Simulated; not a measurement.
# Simulated STM of Au(100)-p(2x2)-La surface alloy, part 3 of 3

Wanted: filled- and empty-state images of Au(100)-p(2x2)-La surface alloy.

Plane-wave DFT, PBE-D3(BJ), built-in PAW (the session's first sound run).

So far, work function, upper face (eV): step 2 (relaxing the slab) 3.37; step 3 (band densities for the images) 3.35.

**4. Another functional: hamiltonian.xc = "r2scan"**

This step: plane-wave DFT, r2SCAN, built-in PAW; Tersoff-Hamann images, but for the change named below.

The geometry is kept and the functional is r2SCAN; other changes against the main runs: but for the change named below files, cutoff 420 → 500 and no dispersion term, which doesn't act on the electrons.

Input file input.yaml:

```yaml
crystal:
  lattice:
    - [5.7699913345, 0.0, 0.0]
    - [0.0, 5.7699913345, 0.0]
    - [0.0, 0.0, 24.556]
  atoms:
    - { symbol: Au, position: [0.25, 0.25, 0.346147581] }
    - { symbol: Au, position: [0.25, 0.75, 0.346147581] }
    - { symbol: Au, position: [0.75, 0.25, 0.346147581] }
    - { symbol: Au, position: [0.75, 0.75, 0.346147581] }
    - { symbol: Au, position: [0.0, 0.0, 0.4292230005] }
    - { symbol: Au, position: [0.0, 0.5, 0.4292230005] }
    - { symbol: Au, position: [0.5, 0.0, 0.4292230005] }
    - { symbol: Au, position: [0.5, 0.5, 0.4292230005] }
    - { symbol: Au, position: [0.2521020773, 0.2521020773, 0.5147743235] }
    - { symbol: Au, position: [0.2521020773, 0.7478979227, 0.5147743235] }
    - { symbol: Au, position: [0.7478979227, 0.2521020773, 0.5147743235] }
    - { symbol: Au, position: [0.7478979227, 0.7478979227, 0.5147743235] }
    - { symbol: Au, position: [0.0, 0.0, 0.6049357255] }
    - { symbol: Au, position: [0.0, 0.5, 0.6009286747] }
    - { symbol: Au, position: [0.5, 0.0, 0.6009286747] }
    - { symbol: La, position: [0.5, 0.5, 0.6211952491] }
kpoints:
  mp_grid: { grid: [10, 10, 1] }
hamiltonian:
  xc: r2scan
scf:
  occupations: { method: fermi_dirac, width: 0.05 }
  convergence: { dr2_threshold: 1.0e-09 }
  n_extra_bands: 31
efield:
  axis: 3
  dipole_correction: true
  ramp_position: 0.97
  ramp_width: 0.06
output:
  band_densities: [{ e_range: [-1.0, 0] }, { e_range: [0, 1.0] }]
  write_potential: true
  write_density: true
  volumetric_format: npy
```

On the command line:

```
> dft run input.yaml --threads 4 --pin off --max-ram 12288MiB --backend cpu --events-out ev --progress --plain --runs-dir out
```

Numbers of over 12 decimals in the logs are rounded to 6 here.

The program printed:

```text
[...]
Crystal: 16 atoms, lattice volume = 817.538 Å³
Basis set: ecut = 500 eV, 20781 PW (Γ), exchange–correlation on 180×180×720 points (64 copies of the dense FFT grid, shifted against one another)
Bands: 179, of which v1, the nominal top of the filled ones, is band 148 counted from 1 (147 counted from 0)
Symmetry: 8 space group operations
[...]
k-points: 21 of 100
[...]
SCF iter   1: F=—  HF=-203715.772861 eV  |F-HF|=—  |Δ(HF+E_count)|=         —  Δρ=9.15e-3  dr2=1.70e0  dr2_τ=8.21e-2  ethr=1.77e-3  p=0.313 e·Å  D=6.92e-2 V/Å  ΔV_dip=-1.70 eV  dr2_dipole=3.03e-1  V_vac-E_F(+/−)=3.17/4.87 eV  ⟨swp⟩=6.7  Hψ=14051  notcnv=0  defer=238
[...]
SCF iter  16: F=-203715.702286 eV  HF=-203715.702286 eV  |F-HF|=1.16e-10  |Δ(HF+E_count)|=  6.69e-10  Δρ=4.49e-8  dr2=7.87e-11  dr2_τ=2.12e-12  ethr=1.00e-12  p=0.324 e·Å  D=7.17e-2 V/Å  ΔV_dip=-1.76 eV  dr2_dipole=6.01e-12  V_vac-E_F(+/−)=3.35/5.11 eV  ⟨swp⟩=5.0  Hψ=9404  notcnv=0
SCF 1 converged in 16 iterations: F = -203715.702286 eV  dr2 = 7.87e-11
[...]
SCF converged after 16 iterations
an eigenvalue changed by more than its tolerance at an iteration that met the thresholds in force, so the SCF went on 2 times, its first undamped step at iteration 13: the last check found none over its tolerance
Free energy (F): -203715.702286 eV
[...]
Internal energy: -203715.665136 eV  (E = F + TS)
E sigma→0 (E₀):  -203715.683711 eV
Entropy (-TS):   -0.037150 eV (-2.322 meV/atom)
Fermi energy:    4.192258 eV
Dipole field:    D = 0.071738 V/Å  (p = 0.324110 e·Å, saw-weighted, corrected)
Work function:   Φ+ = 3.3521 eV   Φ− = 5.1137 eV
[...]
--- Band table (eV; the first three rows and the last of 21) ---
  k-point 0: bands = [... 144 lower, 3.8961, 4.0372, 4.0372, 4.4006, 4.4126, 4.4126, 4.4391, 4.6737, ... 27 higher]
  k-point 1: bands = [... 144 lower, 3.3119, 3.8039, 4.1060, 4.4027, 4.4634, 4.6018, 4.7370, 5.1591, ... 27 higher]
  k-point 2: bands = [... 144 lower, 3.4189, 3.6803, 4.2491, 4.2686, 4.6239, 4.7529, 4.9219, 5.4631, ... 27 higher]
  k-point 20: bands = [... 144 lower, 2.4169, 2.4169, 2.9408, 3.7160, 3.7160, 3.9622, 5.1054, 5.2288, ... 27 higher]
--- Band densities, each state counted as filled ---
  window                                       electrons  max residual (eV)  cut levels
  e_range: [-1, 0]                              5.180000             2.0e-6           0
  e_range: [0, 1]                               5.800000             3.8e-4           0
```

Run time: 4.1 min. Hardware: 4 threads of Intel Xeon Platinum 8223CL at 3.00GHz (Skylake/Cascade Lake), shared host; peak memory 7 GiB.

Numbers from this step:

| Property | Result |
| --- | --- |
| energy at zero smearing | -203715.6837 eV |
| work function, upper face | 3.352 eV |
| work function, lower face | 5.114 eV |
| dipole along the normal | 0.3241 e·Å |
| decay constant at -1 V | 1.060 Å⁻¹ |
| decay constant at +1 V | 0.9733 Å⁻¹ |
| step between the vacuum levels | -1.762 eV |

Tip height over the top atom over a1 and a2. Constant current at the density 2.754e-04 e/Å^3, sample bias -1 V.

Values in Å, 12 rows by 16 columns, each cell a mean:
```
2.95 2.95 2.97 2.99 3.04 3.09 3.13 3.16 3.17 3.15 3.11 3.05 3.01 2.97 2.96 2.95
2.96 2.96 2.97 2.98 3.01 3.06 3.09 3.12 3.12 3.10 3.07 3.03 2.99 2.97 2.96 2.96
3.00 3.00 2.99 2.98 2.98 2.99 3.01 3.03 3.03 3.02 3.00 2.98 2.98 2.98 2.99 3.00
3.07 3.06 3.03 3.00 2.95 2.91 2.89 2.88 2.88 2.88 2.90 2.94 2.98 3.02 3.05 3.07
3.13 3.12 3.08 3.03 2.94 2.84 2.75 2.68 2.68 2.72 2.81 2.91 3.00 3.06 3.11 3.13
3.17 3.16 3.11 3.05 2.95 2.81 2.67 2.55 2.54 2.62 2.75 2.90 3.02 3.09 3.15 3.17
3.16 3.15 3.11 3.04 2.94 2.81 2.68 2.57 2.56 2.64 2.76 2.90 3.01 3.09 3.14 3.16
3.12 3.11 3.07 3.02 2.94 2.86 2.79 2.73 2.73 2.76 2.83 2.92 2.99 3.05 3.10 3.12
3.05 3.04 3.02 2.99 2.96 2.94 2.93 2.92 2.92 2.92 2.93 2.95 2.98 3.01 3.03 3.05
2.99 2.99 2.98 2.98 2.99 3.01 3.04 3.06 3.06 3.05 3.02 3.00 2.98 2.98 2.98 2.99
2.96 2.96 2.97 2.99 3.02 3.07 3.11 3.14 3.14 3.12 3.08 3.04 3.00 2.97 2.96 2.96
2.95 2.95 2.97 2.99 3.04 3.09 3.14 3.17 3.17 3.15 3.11 3.06 3.01 2.97 2.96 2.95
```
Columns: a1 from 0 to 0.978; rows upwards: a2 from 0 to 0.978.

Tip height over the top atom over a1 and a2. Constant current at the density 2.972e-04 e/Å^3, sample bias +1 V.

Ten even steps from '_' (2.86 Å) to '@' (3.13 Å):
```
..........::--++##%%@@@@@@@@##**==--::........
..........::--++##%%@@@@@@%%##**==--::........
..........::--++**%%@@@@@@%%##**==--..........
..........::--++**##%%@@%%%%##++==::::........
::::....::::--==**##%%%%%%##**++==--::::..::::
------::::----==++**######****++==----::------
================++++******++++================
******++++++======================++++++******
########****++++==----------====++****########
@@@@%%%%%%##**++==--::....::--==++**##%%%%%%@@
@@@@@@@@%%##**++==::..____..--==**##%%%%@@@@@@
@@@@@@@@%%##**++==::______..--==**##%%@@@@@@@@
@@@@@@%%%%##**++==::..__..::--==**##%%%%@@@@@@
%%%%%%%%##****++==--::::::----==++**####%%%%%%
####******++++==================++++******####
++++++++==========++++++++++++========++++++++
--------------==++**********++====------------
::::::::::::--==++**########**++==--::::::::::
..........::--==**##%%%%%%%%**++==::::........
..........::--++**%%%%@@@@%%##++==::..........
..........::--++**%%@@@@@@%%##**==--..........
..........::--++##%%@@@@@@@@##**==--::........
..........::--++##%%@@@@@@@@##**==--::........
```
Columns: a1 from 0 to 0.978; rows upwards: a2 from 0 to 0.978.

The work function comes to 3.35 eV, +0.00 eV from the first level.

**5. Another functional: hamiltonian.xc = "lda"**

This step: plane-wave DFT, LDA, built-in PAW; Tersoff-Hamann images, but for the change named below.

The geometry is kept and the functional is LDA; other changes against the main runs: but for the change named below files and no dispersion term, which doesn't act on the electrons.

Changes to input.yaml since step 4:

```diff
@@ -25,3 +25,3 @@
 hamiltonian:
-  xc: r2scan
+  xc: lda
 scf:
```

The program printed:

```text
[...]
Crystal: 16 atoms, lattice volume = 817.538 Å³
Basis set: ecut = 420 eV, 16087 PW (Γ)
Bands: 179, of which v1, the nominal top of the filled ones, is band 148 counted from 1 (147 counted from 0)
Symmetry: 8 space group operations
[...]
k-points: 21 of 100
[...]
SCF iter   1: F=—  HF=-199047.306684 eV  |F-HF|=—  |Δ(HF+E_count)|=         —  Δρ=5.70e-3  dr2=1.13e0  ethr=1.77e-3  p=0.313 e·Å  D=6.92e-2 V/Å  ΔV_dip=-1.70 eV  dr2_dipole=1.07e-1  V_vac-E_F(+/−)=3.37/5.06 eV  ⟨swp⟩=7.1  Hψ=14319  notcnv=0  defer=186
[...]
SCF iter  11: F=-199047.223636 eV  HF=-199047.223636 eV  |F-HF|=7.86e-10  |Δ(HF+E_count)|=   3.14e-9  Δρ=1.68e-7  dr2=4.56e-10  ethr=1.00e-12  p=0.338 e·Å  D=7.49e-2 V/Å  ΔV_dip=-1.84 eV  dr2_dipole=3.99e-12  V_vac-E_F(+/−)=3.68/5.52 eV  ⟨swp⟩=16.3  Hψ=14689  notcnv=0
SCF 1 converged in 11 iterations: F = -199047.223636 eV  dr2 = 4.56e-10
[...]
SCF converged after 11 iterations
Free energy (F): -199047.223636 eV
[...]
Internal energy: -199047.183542 eV  (E = F + TS)
E sigma→0 (E₀):  -199047.203589 eV
Entropy (-TS):   -0.040094 eV (-2.506 meV/atom)
Fermi energy:    3.856348 eV
Dipole field:    D = 0.074909 V/Å  (p = 0.338439 e·Å, saw-weighted, corrected)
Work function:   Φ+ = 3.6812 eV   Φ− = 5.5207 eV
[...]
--- Band table (eV; the first three rows and the last of 21) ---
  k-point 0: bands = [... 144 lower, 3.4998, 3.7084, 3.7084, 4.0280, 4.0280, 4.0347, 4.0385, 4.2985, ... 27 higher]
  k-point 1: bands = [... 144 lower, 3.0191, 3.4501, 3.7852, 4.0705, 4.0751, 4.1710, 4.3214, 4.7384, ... 27 higher]
  k-point 2: bands = [... 144 lower, 3.1349, 3.3809, 3.9099, 3.9351, 4.2182, 4.3607, 4.4887, 4.9689, ... 27 higher]
  k-point 20: bands = [... 144 lower, 2.2691, 2.2691, 2.7145, 3.4586, 3.4586, 3.6645, 4.6580, 4.8549, ... 27 higher]
--- Band densities, each state counted as filled ---
  window                                       electrons  max residual (eV)  cut levels
  e_range: [-1, 0]                              5.340000             2.4e-6           0
  e_range: [0, 1]                               6.720000             3.2e-4           0
```

Elapsed: 91 s, on 4 threads; peak memory 4.7 GiB.

Numbers from this step:

| Item | Value |
| --- | --- |
| energy at zero smearing | -199047.2036 eV |
| work function, upper face | 3.681 eV |
| work function, lower face | 5.521 eV |
| dipole along the normal | 0.3384 e·Å |
| decay constant at -1 V | 1.085 Å⁻¹ |
| decay constant at +1 V | 0.9879 Å⁻¹ |
| step between the vacuum levels | -1.839 eV |

Tip height over the top atom over a1 and a2. Constant current at the density 2.520e-04 e/Å^3, sample bias -1 V.

Ten even steps from '0' (2.65 Å) to '9' (3.16 Å):
```
55566778999998776655
55566678899988766655
66666677888887766666
66666667777777666666
77666666666666666667
77776655544455566777
88877654333334567788
99887653211123567889
99987643100013467899
99987643100013467899
99987643100013467899
99887653211123567889
88877654333334567788
77776655544455566777
77666666666666666667
66666667777777666666
66666677888887766666
55566678899988766655
55566778999998776655
55566778999998776655
```
Columns: a1 from 0 to 0.95; rows upwards: a2 from 0 to 0.95.

Tip height over the top atom over a1 and a2. Constant current at the density 3.648e-04 e/Å^3, sample bias +1 V.

Ten even steps from '0' (2.90 Å) to '9' (3.10 Å):
```
00000246899986420000
00000246899986420000
00000246799976420000
00001245788875421000
22222345678765432222
44444445666665444444
66665555555555555666
88877665433345667788
99998765311135678999
99998865310135688999
99998765311135678999
88877665433345667788
66665555555555555666
44444445666665444444
22222345678765432222
00001245788875421000
00000246799976420000
00000246899986420000
00000246899986420000
00000246899986420000
```
Columns: a1 from 0 to 0.95; rows upwards: a2 from 0 to 0.95.

The work function comes to 3.68 eV, +0.33 eV from the first level.

**6. The same run with other settings**

This step: plane-wave DFT, PBE-D3(BJ), built-in PAW; Tersoff-Hamann images.

A run with a changed input: it repeats the earlier run that gave the images with kpoints.mp_grid.grid from [10, 10, 1] to [3, 3, 1]; its output block differs too.

Changes to input.yaml since step 5:

```diff
@@ -23,5 +23,6 @@
 kpoints:
-  mp_grid: { grid: [10, 10, 1] }
+  mp_grid: { grid: [3, 3, 1] }
 hamiltonian:
-  xc: lda
+  xc: pbe
+  dispersion: d3bj
 scf:
```

The program printed:

```text
[...]
Crystal: 16 atoms, lattice volume = 817.538 Å³
Basis set: ecut = 420 eV, 16087 PW (Γ)
Bands: 179, of which v1, the nominal top of the filled ones, is band 148 counted from 1 (147 counted from 0)
Symmetry: 8 space group operations
[...]
k-points: 3 of 9
[...]
SCF iter   1: F=—  HF=-203496.161817 eV  |F-HF|=—  |Δ(HF+E_count)|=         —  Δρ=4.17e-3  dr2=1.46e0  ethr=1.77e-3  p=0.313 e·Å  D=6.92e-2 V/Å  ΔV_dip=-1.70 eV  dr2_dipole=6.36e-2  V_vac-E_F(+/−)=2.86/4.56 eV  ⟨swp⟩=7.3  Hψ=2089  notcnv=0  defer=21
[...]
SCF iter  13: F=-203496.075584 eV  HF=-203496.075584 eV  |F-HF|=3.49e-10  |Δ(HF+E_count)|=   2.82e-9  Δρ=1.72e-7  dr2=9.37e-10  ethr=1.00e-12  p=0.311 e·Å  D=6.88e-2 V/Å  ΔV_dip=-1.69 eV  dr2_dipole=5.12e-13  V_vac-E_F(+/−)=3.33/5.02 eV  ⟨swp⟩=16.0  Hψ=2278  notcnv=0
SCF 1 converged in 13 iterations: F = -203496.075584 eV  dr2 = 9.37e-10
[...]
SCF converged after 13 iterations
Free energy (F): -203496.075584 eV
[...]
Internal energy: -203495.974004 eV  (E = F + TS)
E sigma→0 (E₀):  -203496.024794 eV
Entropy (-TS):   -0.101580 eV (-6.349 meV/atom)
Fermi energy:    4.323604 eV
Dipole field:    D = 0.068804 V/Å  (p = 0.310855 e·Å, saw-weighted, corrected)
Work function:   Φ+ = 3.3301 eV   Φ− = 5.0197 eV
[...]
--- Band table (eV) ---
  k-point 0: bands = [... 144 lower, 3.8377, 3.9993, 3.9993, 4.3447, 4.3538, 4.3687, 4.3687, 4.6594, ... 27 higher]
  k-point 1: bands = [... 144 lower, 3.2134, 3.8695, 4.3136, 4.4137, 4.6408, 4.8284, 5.2220, 5.2514, ... 27 higher]
  k-point 2: bands = [... 144 lower, 2.5926, 2.7554, 2.9610, 3.7605, 3.8554, 4.3852, 4.7860, 5.0827, ... 27 higher]
--- Band densities, each state counted as filled ---
  window                                       electrons  max residual (eV)  cut levels
  e_range: [-1, 0]                              4.444444             2.4e-6           0
  e_range: [0, 1]                               8.444444             1.1e-4           0
```

It took 14 s on 4 threads; peak memory 2.1 GiB; 55 s of CPU time.

```csv
quantity,this run,earlier run,difference
"work function, upper face (eV)",3.330,3.348,-0.018
"work function, lower face (eV)",5.020,5.097,-0.078
dipole along the normal (e·Å),0.3109,0.3219,-0.011
decay constant at -1 V (Å⁻¹),0.9959,1.029,-0.033
"corrugation at -1 V, setpoint from 3 Å (Å)",0.2168,0.5380,-0.32
decay constant at +1 V (Å⁻¹),0.9434,0.9170,0.026
"corrugation at +1 V, setpoint from 3 Å (Å)",0.6909,0.2223,0.47
```

What moves beyond 0.01 in its unit (for the dipole 0.5 % and 5e-5 e·Å, for corrugations under 0.1 Å a tenth of their size): corrugation at +1 V, setpoint from 3 Å (+0.469 Å), corrugation at -1 V, setpoint from 3 Å (-0.321 Å), work function, lower face (-0.0778 eV), dipole along the normal (-0.011 e·Å) and decay constant at -1 V (-0.0334 Å⁻¹), among others.

The change shows in the results, which are not taken further.

**7. The same run with other settings**

An input spoilt on purpose, to show how the run answers: it repeats the earlier run that gave the images with scf.max_iter to 2; its output block differs too.

Changes to input.yaml since step 6:

```diff
@@ -23,3 +23,3 @@
 kpoints:
-  mp_grid: { grid: [3, 3, 1] }
+  mp_grid: { grid: [10, 10, 1] }
 hamiltonian:
@@ -31,2 +31,3 @@
   n_extra_bands: 31
+  max_iter: 2
 efield:
```

The program printed:

```text
scf.n_extra_bands = 31 over 148 filled bands (N_el = 296.0): the run solves 179 bands
Engine: dft, x86_64-unknown-linux-gnu
Pseudopotentials: kind: paw
Pseudopotential: Au, paw, valence charge 19, recommended cutoff 420 eV (normal), Au.paw
Pseudopotential: La, paw, valence charge 11, recommended cutoff 420 eV (normal), La.paw
Functional definition: PBE
  parameter kappa = 0.804
  parameter beta = 0.066725
  exchange = pbe_x(kappa = kappa, mu = beta*pi^2/3)
  correlation = pbe_c(beta = beta)
Crystal: 16 atoms, lattice volume = 817.538 Å³
Basis set: ecut = 420 eV, 16087 PW (Γ)
Bands: 179, of which v1, the nominal top of the filled ones, is band 148 counted from 1 (147 counted from 0)
Symmetry: 8 space group operations
Space group: P4mm (ITA 99), of the structure as read, at distance tolerance 9.4e-5 Å
k-points: 21 of 100
Non-local potential: Au, projectors of the file, l = 0: 3, l = 1: 2, l = 2: 2, l = 3: 1
Non-local potential: La, projectors of the file, l = 0: 3, l = 1: 2, l = 2: 2, l = 3: 3
PAW form: soft (Blöchl's): semilocal exchange-correlation on the pseudo side does not see the compensation charge
PAW one-centre angular grid: Au, 590 points (default); XC on 64 Gauss nodes
PAW one-centre angular grid: La, 590 points (default); XC on 64 Gauss nodes
Initial density: superposition of atomic densities (neutral atoms: chi_scale 0, normalization atom), corrected by the library's trained network
Initial wavefunctions: pseudopotential atomic-orbital guess
Functional: x = pbe(κ = 0.804, μ = 0.219515), c = pbe(β = 0.066725)
SCF iter   1: F=—  HF=-203496.459427 eV  |F-HF|=—  |Δ(HF+E_count)|=         —  Δρ=3.22e-3  dr2=9.58e-1  ethr=1.77e-3  p=0.313 e·Å  D=6.92e-2 V/Å  ΔV_dip=-1.70 eV  dr2_dipole=7.72e-2  V_vac-E_F(+/−)=3.00/4.70 eV  ⟨swp⟩=13.6  Hψ=42282  notcnv=0
efield: sawtooth ramp at fractional position 0.9700 (set: `efield.ramp_position`, or a place that a band, a saddle search or an elastic batch's reference lends), width 0.0600; the density the first Hamiltonian is built on has a dipole p = 0.313 e·Å; the dipole correction subtracts the counter field D = 6.92e-2 V/Å, which shifts the + side's vacuum level by -1.70 eV against the − side's; the planar-averaged density in the ramp window peaks in size at 2.0e-5 e/Å³
preconditioner: auto → LDOS  [metal: Δε(μ)=0.049 eV  Ē_g=7.243 eV  σ=0.050 eV  W_gap=0.24  n_scr=150 (ndim 8)  ℏωp=17.1 eV  f_vac=0.595  D(μ)=4.50/eV (n_scr^D=6)  β→1.0]
SCF iter   2: F=—  HF=-203496.427018 eV  |F-HF|=—  |Δ(HF+E_count)|=   3.24e-2  Δρ=2.84e-3  dr2=4.17e-1  ethr=3.24e-4  p=0.357 e·Å  D=7.91e-2 V/Å  ΔV_dip=-1.94 eV  dr2_dipole=3.15e-2  V_vac-E_F(+/−)=3.32/5.26 eV  ⟨swp⟩=12.6  Hψ=28813  notcnv=0
Error: did not converge after 2 iterations: dr2 = 4.17e-1 (threshold 1.00e-9), under the density mixer `msr1`, which `scf.mixing.algorithm: auto` chose by the deck's other keys (type `scf.mixing.algorithm: msr1` to keep it); raise `scf.max_iter`, which need not help a stalled SCF, or adjust the mixing (`scf.mixing`) or, under a smearing, its width (`scf.occupations.width`, in either direction: another width is another result); this SCF holds its density and magnetisation to the symmetry operations that it keeps, and cannot end on a state that breaks one of them: if the state sought breaks one, re-run with `crystal.symmetry.detect: [rest of the remark cut]
```

Wall time 52 s (4 threads); peak memory 3.8 GiB.

The run stopped without converging, so none of its numbers is a property of the system.

The program's message: “Error: did not converge after 2 iterations: dr2 = 4.17e-1 (threshold 1.00e-9), under the density mixer `msr1`, which `scf.mixing.algorithm: auto` chose by the deck's other keys (type `scf.mixing.algor …”

The fault put into the input: too few SCF iterations.

**8. Summary of results**

```
work function                                                         : 3.35 eV
filled states, sample bias -0.3 V, setpoint the mean density at 3 Å   : corrugation 0.61 Å, highest over Au
filled states, sample bias -0.3 V, setpoint the mean density at 4.5 Å : corrugation 0.60 Å, highest over Au
filled states, sample bias -1 V, setpoint the mean density at 3 Å     : corrugation 0.54 Å, highest over Au
filled states, sample bias -1 V, setpoint the mean density at 4.5 Å   : corrugation 0.36 Å, highest over Au
filled states, sample bias -2 V, setpoint the mean density at 3 Å     : corrugation 0.54 Å, highest over Au
filled states, sample bias -2 V, setpoint the mean density at 4.5 Å   : corrugation 0.36 Å, highest over Au
empty states, sample bias +0.3 V, setpoint the mean density at 3 Å    : corrugation 0.62 Å, highest over Au
empty states, sample bias +0.3 V, setpoint the mean density at 4.5 Å  : corrugation 0.56 Å, highest over Au
empty states, sample bias +1 V, setpoint the mean density at 3 Å      : corrugation 0.22 Å, highest over Au
empty states, sample bias +1 V, setpoint the mean density at 4.5 Å    : corrugation 0.12 Å, highest over Au
empty states, sample bias +2 V, setpoint the mean density at 3 Å      : corrugation 1.4 Å, highest over La
empty states, sample bias +2 V, setpoint the mean density at 4.5 Å    : corrugation 0.86 Å, highest over La
```

What this shows: The bright spots lie over Au in the filled states and over Au or, by bias and height, over La in the empty states, with corrugations from 0.12 to 1.4 Å. Between 3 and 5 Å the density falls as exp(−2κz) with κ from 0.70 to 1.06 Å⁻¹, so the current drops by a factor of 4.1 to 8.3 per ångström. The Tersoff-Hamann model takes an s-wave tip and leaves out forces between tip and sample. The in-plane cell was held at the value typed in, not relaxed. Spin-orbit coupling is left out, which matters for the bands of elements this heavy.

[Logs are printed without paths, hosts, clocks, repeated set-up lines and the standing remarks that a program may print on its own settings, such as how far it seeks lower states.]

[Hosts, paths, dates, database ids (printed as entryN), source tags and the programs' standing remarks are cut or masked in the printed files.]
